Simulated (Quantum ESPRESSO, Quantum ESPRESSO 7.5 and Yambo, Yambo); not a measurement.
# NiSeS (1T monolayer (Janus)): G0W0 with Yambo, start to end

Wanted: ground state, empty states, screening and self-energy for NiSeS (1T monolayer (Janus)).

Method: PBE and many-body steps on it, plane waves, in Quantum ESPRESSO 7.5 and Yambo 5.3.0.

**1. The starting structure**

The cell holds 3 atoms: 1 Ni, 1 S and 1 Se. Cell: a = 3.444 Å, b = 3.444 Å, c = 15.000 Å, α = 90.0°, β = 90.0°, γ = 120.0°. Vacuum lies along c.

The structure was relaxed with PBE. The runs that relaxed it are not among those shown.

**2. Ground state**

This step: Quantum ESPRESSO 7.5; DFT, PBE, plane waves, norm-conserving pseudopotentials.

The ground-state density comes first.

Contents of pw.in:

```
&control
  calculation = 'scf'
  prefix = 'x'
  outdir = 'o'
  pseudo_dir = 'pseudo'
/
&system
  ibrav = 0
  nat = 3
  ntyp = 3
  ecutwfc = 104.0
  nbnd = 29
  force_symmorphic = .true.
/
&electrons
  conv_thr = 1e-10
  electron_maxstep = 80
  mixing_beta = 0.5
/
ATOMIC_SPECIES
  Ni 58.693 Ni.upf
  S 32.06 S.upf
  Se 78.971 Se.upf
CELL_PARAMETERS angstrom
  3.4439091558 0.0000000001 0.0000000000
  -1.7219545779 2.9825128172 0.0000000000
  0.0000000000 0.0000000000 15.0000000000
ATOMIC_POSITIONS crystal
  Ni 0.0000000000 0.0000000000 0.5035395504
  S 0.3333333333 0.6666666667 0.5784614104
  Se 0.6666666667 0.3333333333 0.4179990392
K_POINTS automatic
  12 12 1 0 0 0
```

Started as:

```bash
> OMP_NUM_THREADS=1 mpirun -n 4 pw.x -nk 4 -in pw.in > pw.out
```

The log of the run:

```text
Program PWSCF v.7.5 starts

     This program is part of the open-source Quantum ESPRESSO suite
     for quantum simulation of materials; please cite
         "P. Giannozzi et al., J. Phys.:Condens. Matter 21 395502 (2009);
         "P. Giannozzi et al., J. Phys.:Condens. Matter 29 465901 (2017);
         "P. Giannozzi et al., J. Chem. Phys. 152 154105 (2020);
     in publications or presentations arising from this work. More details at
     Message from routine setup:
     using ibrav=0 with symmetry is DISCOURAGED, use correct ibrav instead

     G-vector sticks info

     bravais-lattice index     =            0
     lattice parameter (alat)  =       6.5080  a.u.
     unit-cell volume          =    1039.7331 (a.u.)^3
     number of atoms/cell      =            3
     number of atomic types    =            3
     number of electrons       =        48.00
     number of Kohn-Sham states=           29
     kinetic-energy cutoff     =     104.0000  Ry
     charge density cutoff     =     416.0000  Ry
     scf convergence threshold =      1.0E-10
     mixing beta               =       0.5000
     number of iterations used =            8  plain     mixing
     Exchange-correlation= PBE
                           (   1   4   3   4   0   0   0)

     celldm(1)=   6.508045  celldm(2)=   0.000000  celldm(3)=   0.000000
     celldm(4)=   0.000000  celldm(5)=   0.000000  celldm(6)=   0.000000

     crystal axes: (cart. coord. in units of alat)
               a(1) = (   1.000000   0.000000   0.000000 )
               a(2) = (  -0.500000   0.866025   0.000000 )
               a(3) = (   0.000000   0.000000   4.355516 )

     reciprocal axes: (cart. coord. in units 2 pi/alat)
               b(1) = (  1.000000  0.577350 -0.000000 )
               b(2) = ( -0.000000  1.154701  0.000000 )
               b(3) = (  0.000000 -0.000000  0.229594 )
     Pseudo is Norm-conserving + core correction, Zval = 18.0
     Generated using ONCVPSP code by D. R. Hamann
     Using radial grid of 1372 points,  6 beta functions with:
     Pseudo is Norm-conserving + core correction, Zval =  6.0
     Generated using ONCVPSP code by D. R. Hamann
     Using radial grid of 1146 points,  6 beta functions with:
     Pseudo is Norm-conserving + core correction, Zval = 24.0
     Generated using ONCVPSP code by D. R. Hamann
     Using radial grid of 1214 points,  6 beta functions with:
     Ni               18.00    58.69300     Ni( 1.00)
     S                 6.00    32.06000     S ( 1.00)
     Se               24.00    78.97100     Se( 1.00)

      6 Sym. Ops. (no inversion) found

   Cartesian axes

     site n.     atom                  positions (alat units)
         1        Ni     tau(   1) = (   0.0000000   0.0000000   2.1931744  )
         2        S      tau(   2) = (  -0.0000000   0.5773503   2.5194977  )
         3        Se     tau(   3) = (   0.5000000   0.2886751   1.8206013  )

     number of k points=    19
                       cart. coord. in units 2pi/alat
        k(    1) = (   0.0000000   0.0000000   0.0000000), wk =   0.0138889
        k(    2) = (  -0.0000000   0.0962250   0.0000000), wk =   0.0833333
        k(    3) = (  -0.0000000   0.1924501   0.0000000), wk =   0.0833333
        k(    4) = (  -0.0000000   0.2886751   0.0000000), wk =   0.0833333
        k(    5) = (  -0.0000000   0.3849002   0.0000000), wk =   0.0833333
        k(    6) = (  -0.0000000   0.4811252   0.0000000), wk =   0.0833333
        k(    7) = (   0.0000000  -0.5773503   0.0000000), wk =   0.0416667
        k(    8) = (   0.0833333   0.1443376   0.0000000), wk =   0.0833333
        k(    9) = (   0.0833333   0.2405626   0.0000000), wk =   0.1666667
        k(   10) = (   0.0833333   0.3367877   0.0000000), wk =   0.1666667
     [... 7 further rows ...]
        k(   18) = (   0.2500000   0.5292377   0.0000000), wk =   0.1666667
        k(   19) = (   0.3333333   0.5773503   0.0000000), wk =   0.0277778

     Dense  grid:   148937 G-vectors     FFT dimensions: (  45,  45, 192)

     Initial potential from superposition of free atoms

     starting charge      47.9997, renormalised to      48.0000
     Starting wfcs are   27 randomized atomic wfcs +    2 random wfcs

     per-process dynamical memory:   133.4 Mb

     Self-consistent Calculation

     iteration #  1     ecut=   104.00 Ry     beta= 0.50

     total energy              =   -1033.89851768 Ry
     estimated scf accuracy    <       0.56008804 Ry

     iteration #  2     ecut=   104.00 Ry     beta= 0.50

     total energy              =   -1033.58901421 Ry
     estimated scf accuracy    <       6.90595993 Ry

     iteration #  3     ecut=   104.00 Ry     beta= 0.50

     total energy              =   -1034.21606064 Ry
     estimated scf accuracy    <       0.19655594 Ry

     iteration #  4     ecut=   104.00 Ry     beta= 0.50

     total energy              =   -1034.22578877 Ry
     estimated scf accuracy    <       0.01439896 Ry

     iteration #  5     ecut=   104.00 Ry     beta= 0.50

     total energy              =   -1034.22680508 Ry
     estimated scf accuracy    <       0.00298477 Ry

     iteration #  6     ecut=   104.00 Ry     beta= 0.50

     total energy              =   -1034.22702949 Ry
     estimated scf accuracy    <       0.00044310 Ry

     iteration #  7     ecut=   104.00 Ry     beta= 0.50

     total energy              =   -1034.22703662 Ry
     estimated scf accuracy    <       0.00005947 Ry

     iteration #  8     ecut=   104.00 Ry     beta= 0.50

     total energy              =   -1034.22704417 Ry
     estimated scf accuracy    <       0.00000078 Ry

     iteration #  9     ecut=   104.00 Ry     beta= 0.50

     total energy              =   -1034.22704441 Ry
     estimated scf accuracy    <       0.00000009 Ry

     iteration # 10     ecut=   104.00 Ry     beta= 0.50

     total energy              =   -1034.22704443 Ry
     estimated scf accuracy    <       0.00000002 Ry

     iteration # 11     ecut=   104.00 Ry     beta= 0.50

     total energy              =   -1034.22704443 Ry
     estimated scf accuracy    <          1.9E-09 Ry

     iteration # 12     ecut=   104.00 Ry     beta= 0.50

     total energy              =   -1034.22704443 Ry
     estimated scf accuracy    <          1.6E-10 Ry

     iteration # 13     ecut=   104.00 Ry     beta= 0.50

     End of self-consistent calculation

          k = 0.0000 0.0000 0.0000 ( 18609 PWs)   bands (ev):

  -208.2186-147.7019-147.7019-147.6805-103.8810 -64.2647 -64.2647 -64.2077
   -47.8757 -47.8757 -47.8545 -47.8545 -47.8473 -14.6883 -12.4744  -4.8703
    -4.1143  -4.1143  -2.2757  -2.2757  -1.4001  -0.6211   0.1147   0.1147
     1.8341   1.8341   4.4356   5.1873   5.9589

          k =-0.0000 0.0962 0.0000 ( 18685 PWs)   bands (ev):

  -208.2186-147.7019-147.7019-147.6805-103.8810 -64.2649 -64.2648 -64.2077
   -47.8757 -47.8755 -47.8546 -47.8546 -47.8472 -14.6048 -12.4417  -4.8004
    -4.2073  -4.0855  -2.3604  -2.3216  -1.4618  -0.5641  -0.1707   0.0165
     1.4508   1.7849   4.5688   5.3080   6.1599

          k =-0.0000 0.1925 0.0000 ( 18696 PWs)   bands (ev):

  -208.2186-147.7019-147.7019-147.6805-103.8810 -64.2655 -64.2649 -64.2077
   -47.8757 -47.8751 -47.8547 -47.8546 -47.8470 -14.3613 -12.3543  -4.6340
    -4.4091  -4.0053  -2.7426  -2.4324  -1.7011  -0.7976  -0.2757  -0.2086
     0.7077   1.6999   4.9240   5.5949   6.4636

          k =-0.0000 0.2887 0.0000 ( 18670 PWs)   bands (ev):

     [... further k-points ...]

     highest occupied, lowest unoccupied level (ev):     0.1147    0.4922

!    total energy              =   -1034.22704443 Ry
     estimated scf accuracy    <          1.6E-11 Ry

     The total energy is the sum of the following terms:
     one-electron contribution =   -3064.81538340 Ry
     hartree contribution      =    1500.29005556 Ry
     xc contribution           =    -106.78065406 Ry
     ewald contribution        =     637.07893746 Ry

     convergence has been achieved in  13 iterations

     XML data file, charge density, pseudopotentials, collected wavefunctions

=------------------------------------------------------------------------------=
   JOB DONE.
=------------------------------------------------------------------------------=
```

The job ended after 70 s (4 MPI ranks of Arm Neoverse V1, shared host; peak memory 0.83 GiB).

This step gave:

```yaml
total_energy: -14071.3758 eV
gap: 0.3775 eV
k_of_the_valence_top: 0, 0, 0
k_of_the_conduction_bottom: 0.25, 0.25, 0
least_direct_gap: 0.8713 eV
```

The gap is indirect, with the least direct gap 0.49 eV higher.

**3. Bands along the symmetry lines**

Levels along a band path, at the cheap level, show where the edges lie and whether the meshes to come will hold them.

Contents of pw.in:

```
&control
  calculation = 'bands'
  prefix = 'x'
  outdir = 'o'
  pseudo_dir = 'pseudo'
/
&system
  ibrav = 0
  nat = 3
  ntyp = 3
  ecutwfc = 104.0
  nbnd = 30
  force_symmorphic = .true.
/
&electrons
  conv_thr = 1e-9
  electron_maxstep = 80
  diago_full_acc = .true.
  diago_thr_init = 5e-6
/
ATOMIC_SPECIES
  Ni 58.693 Ni.upf
  S 32.06 S.upf
  Se 78.971 Se.upf
CELL_PARAMETERS angstrom
  3.4439091558 0.0000000001 0.0000000000
  -1.7219545779 2.9825128172 0.0000000000
  0.0000000000 0.0000000000 15.0000000000
ATOMIC_POSITIONS crystal
  Ni 0.0000000000 0.0000000000 0.5035395504
  S 0.3333333333 0.6666666667 0.5784614104
  Se 0.6666666667 0.3333333333 0.4179990392
K_POINTS crystal
  25
  0.00000000 0.00000000 0.00000000 1
  0.06250000 0.00000000 0.00000000 1
  0.12500000 0.00000000 0.00000000 1
  0.18750000 0.00000000 0.00000000 1
  0.25000000 0.00000000 0.00000000 1
  0.31250000 0.00000000 0.00000000 1
  0.37500000 0.00000000 0.00000000 1
  0.43750000 0.00000000 0.00000000 1
  0.50000000 0.00000000 0.00000000 1
  0.47916667 0.04166667 0.00000000 1
  0.45833333 0.08333333 0.00000000 1
  0.43750000 0.12500000 0.00000000 1
  0.41666666 0.16666666 0.00000000 1
  0.39583333 0.20833333 0.00000000 1
  0.37500000 0.25000000 0.00000000 1
  0.35416666 0.29166666 0.00000000 1
  0.33333333 0.33333333 0.00000000 1
  0.29166666 0.29166666 0.00000000 1
  0.25000000 0.25000000 0.00000000 1
  0.20833333 0.20833333 0.00000000 1
  0.16666666 0.16666666 0.00000000 1
  0.12500000 0.12500000 0.00000000 1
  0.08333333 0.08333333 0.00000000 1
  0.04166667 0.04166667 0.00000000 1
  0.00000000 0.00000000 0.00000000 1
```

The log of the run:

```text
[banner, memory and clock lines left out]
Program PWSCF v.7.5 starts

     Atomic positions and unit cell read from directory:
     o/x.save/

     Message from routine setup:
     using ibrav=0 with symmetry is DISCOURAGED, use correct ibrav instead

     G-vector sticks info

     bravais-lattice index     =            0
     lattice parameter (alat)  =       6.5080  a.u.
     unit-cell volume          =    1039.7331 (a.u.)^3
     number of atoms/cell      =            3
     number of atomic types    =            3
     number of electrons       =        48.00
     number of Kohn-Sham states=           30
     kinetic-energy cutoff     =     104.0000  Ry
     charge density cutoff     =     416.0000  Ry
     Exchange-correlation= PBE
                           (   1   4   3   4   0   0   0)

     celldm(1)=   6.508045  celldm(2)=   0.000000  celldm(3)=   0.000000
     celldm(4)=   0.000000  celldm(5)=   0.000000  celldm(6)=   0.000000

     crystal axes: (cart. coord. in units of alat)
               a(1) = (   1.000000   0.000000   0.000000 )
               a(2) = (  -0.500000   0.866025   0.000000 )
               a(3) = (   0.000000   0.000000   4.355516 )

     reciprocal axes: (cart. coord. in units 2 pi/alat)
               b(1) = (  1.000000  0.577350 -0.000000 )
               b(2) = ( -0.000000  1.154701  0.000000 )
               b(3) = (  0.000000 -0.000000  0.229594 )
     Pseudo is Norm-conserving + core correction, Zval = 18.0
     Generated using ONCVPSP code by D. R. Hamann
     Using radial grid of 1372 points,  6 beta functions with:
     Pseudo is Norm-conserving + core correction, Zval =  6.0
     Generated using ONCVPSP code by D. R. Hamann
     Using radial grid of 1146 points,  6 beta functions with:
     Pseudo is Norm-conserving + core correction, Zval = 24.0
     Generated using ONCVPSP code by D. R. Hamann
     Using radial grid of 1214 points,  6 beta functions with:
     Ni               18.00    58.69300     Ni( 1.00)
     S                 6.00    32.06000     S ( 1.00)
     Se               24.00    78.97100     Se( 1.00)

      6 Sym. Ops. (no inversion) found

   Cartesian axes

     site n.     atom                  positions (alat units)
         1        Ni     tau(   1) = (   0.0000000   0.0000000   2.1931744  )
         2        S      tau(   2) = (  -0.0000000   0.5773503   2.5194977  )
         3        Se     tau(   3) = (   0.5000000   0.2886751   1.8206013  )

     number of k points=    25
                       cart. coord. in units 2pi/alat
        k(    1) = (   0.0000000   0.0000000   0.0000000), wk =   0.0800000
        k(    2) = (   0.0625000   0.0360844   0.0000000), wk =   0.0800000
        k(    3) = (   0.1250000   0.0721688   0.0000000), wk =   0.0800000
[...]
[... 13 further rows ...]
        k(   24) = (   0.0416667   0.0721688   0.0000000), wk =   0.0800000
        k(   25) = (   0.0000000   0.0000000   0.0000000), wk =   0.0800000

     Dense  grid:   148937 G-vectors     FFT dimensions: (  45,  45, 192)

     The potential is recalculated from file :
     o/x.save/charge-density

     Starting wfcs are   27 randomized atomic wfcs +    3 random wfcs

     Band Structure Calculation

     End of band structure calculation

          k = 0.0000 0.0000 0.0000 ( 18609 PWs)   bands (ev):

  -208.2186-147.7019-147.7019-147.6805-103.8809 -64.2646 -64.2646 -64.2077
   -47.8757 -47.8757 -47.8546 -47.8546 -47.8473 -14.6883 -12.4744  -4.8703
    -4.1142  -4.1142  -2.2756  -2.2756  -1.4001  -0.6211   0.1147   0.1147
     1.8341   1.8341   4.4356   5.1873   5.9588   6.0122

          k = 0.0625 0.0361 0.0000 ( 18659 PWs)   bands (ev):

  -208.2186-147.7019-147.7019-147.6805-103.8809 -64.2647 -64.2646 -64.2077
   -47.8757 -47.8756 -47.8546 -47.8546 -47.8472 -14.6412 -12.4558  -4.8305
[...]
1.6063   1.8047   4.5119   5.2590   6.0834   6.2521

          k = 0.1250 0.0722 0.0000 ( 18699 PWs)   bands (ev):

  -208.2186-147.7019-147.7019-147.6805-103.8809 -64.2651 -64.2647 -64.2076
[...]
1.0811   1.7407   4.7228   5.4344   6.3393   6.7011

[...]
k = 0.0417 0.0722 0.0000 ( 18677 PWs)   bands (ev):

  -208.2186-147.7019-147.7019-147.6805-103.8809 -64.2648 -64.2647 -64.2076
[...]
1.5545   1.7798   4.5366   5.2805   6.1188   6.3290

          k = 0.0000 0.0000 0.0000 ( 18609 PWs)   bands (ev):

  -208.2186-147.7019-147.7019-147.6805-103.8809 -64.2646 -64.2646 -64.2077
   -47.8757 -47.8757 -47.8546 -47.8546 -47.8473 -14.6883 -12.4744  -4.8703
    -4.1142  -4.1142  -2.2756  -2.2756  -1.4001  -0.6211   0.1147   0.1147
     1.8341   1.8341   4.4356   5.1873   5.9588   6.0122

     XML data file, pseudopotentials, collected wavefunctions
```

Elapsed: 23 s, on 4 MPI ranks; peak memory 0.6 GiB; 91 s of CPU time.

This step gave:

| Quantity | Value |
| --- | --- |
| gap | 0.3775 eV |
| k of the valence top | 0, 0, 0 |
| k of the conduction bottom | 0.25, 0.25, 0 |
| least direct gap | 0.7524 eV |

The gap is 0.377 eV, as in the run before at this level.

Electronic bands along the path, in eV, zero at the top of the highest filled band:

```
  point  band 21  band 22  band 23  band 24  band 25  band 26  band 27  band 28
      Γ    -1.51    -0.74     0.00     0.00     1.72     1.72     4.32     5.07
halfway    -2.01    -1.27    -0.83    -0.55     0.41     1.53     5.28     5.81
      M    -2.24    -2.06    -1.92    -1.69     1.09     1.52     4.83     6.56
halfway    -2.43    -2.08    -1.71    -1.37     0.73     1.08     5.89     7.62
      K    -2.98    -2.13    -1.58    -1.39     0.45     0.90     6.49     8.04
halfway    -2.03    -1.39    -1.32    -0.40     0.67     0.93     5.65     6.12
      Γ    -1.51    -0.74     0.00     0.00     1.72     1.72     4.32     5.07
```

(Continued in part 2 of 3.)

[Paths, hosts, dates, memory and timing lines, banners, echoed tables and standing remarks are left out of the program output.]

[Logs are printed without paths, hosts, clocks, repeated set-up lines and the standing remarks that a program may print on its own settings, such as how far it seeks lower states.]

[Runs of the session that timed out or met a known fault of the program may be left out.]

[Hosts, paths, dates, database ids (printed as entryN), source tags and the programs' standing remarks are cut or masked in the printed files.]
